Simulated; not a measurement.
Entries from a set of simulations; values are calculated unless marked as measured.

### Ge wire along [100], 25 atoms a period, H-terminated: bands along the axis

The cell holds 45 atoms: 25 Ge and 20 H. Its edges and angles: a = 20.121 Å, b = 20.121 Å, c = 5.743 Å, α = 90.0°, β = 90.0°, γ = 90.0°. Vacuum lies along a and b. The structure's axis is c.

- method: DFT PBE, plane waves, PAW; relaxation of a wire's period; PAW set soft_1 (and 1 further level or step)
- program: unnamed code
- settings of one run: cutoff 420 eV, 1×1×14 k-mesh, Fermi-Dirac occupations, smearing width 0.05 eV, PAW set soft 1
- cost: 4 runs, 2.8 h in all on 4 threads of Intel Xeon Platinum 8259CL at 2.50GHz (Skylake/Cascade Lake), shared host (the runs of this entry)
- notes: Values taken over the cell’s volume include its vacuum.
- cell length, PBE: 5.743 Å
- gap, PBE: 2.52 eV

Under PBE the cell's length is 5.74 Å, and a gap of 2.52 eV makes it a semiconductor.

[Hosts, paths, dates, database ids (printed as entryN), source tags and the programs' standing remarks are cut or masked in the printed files.]
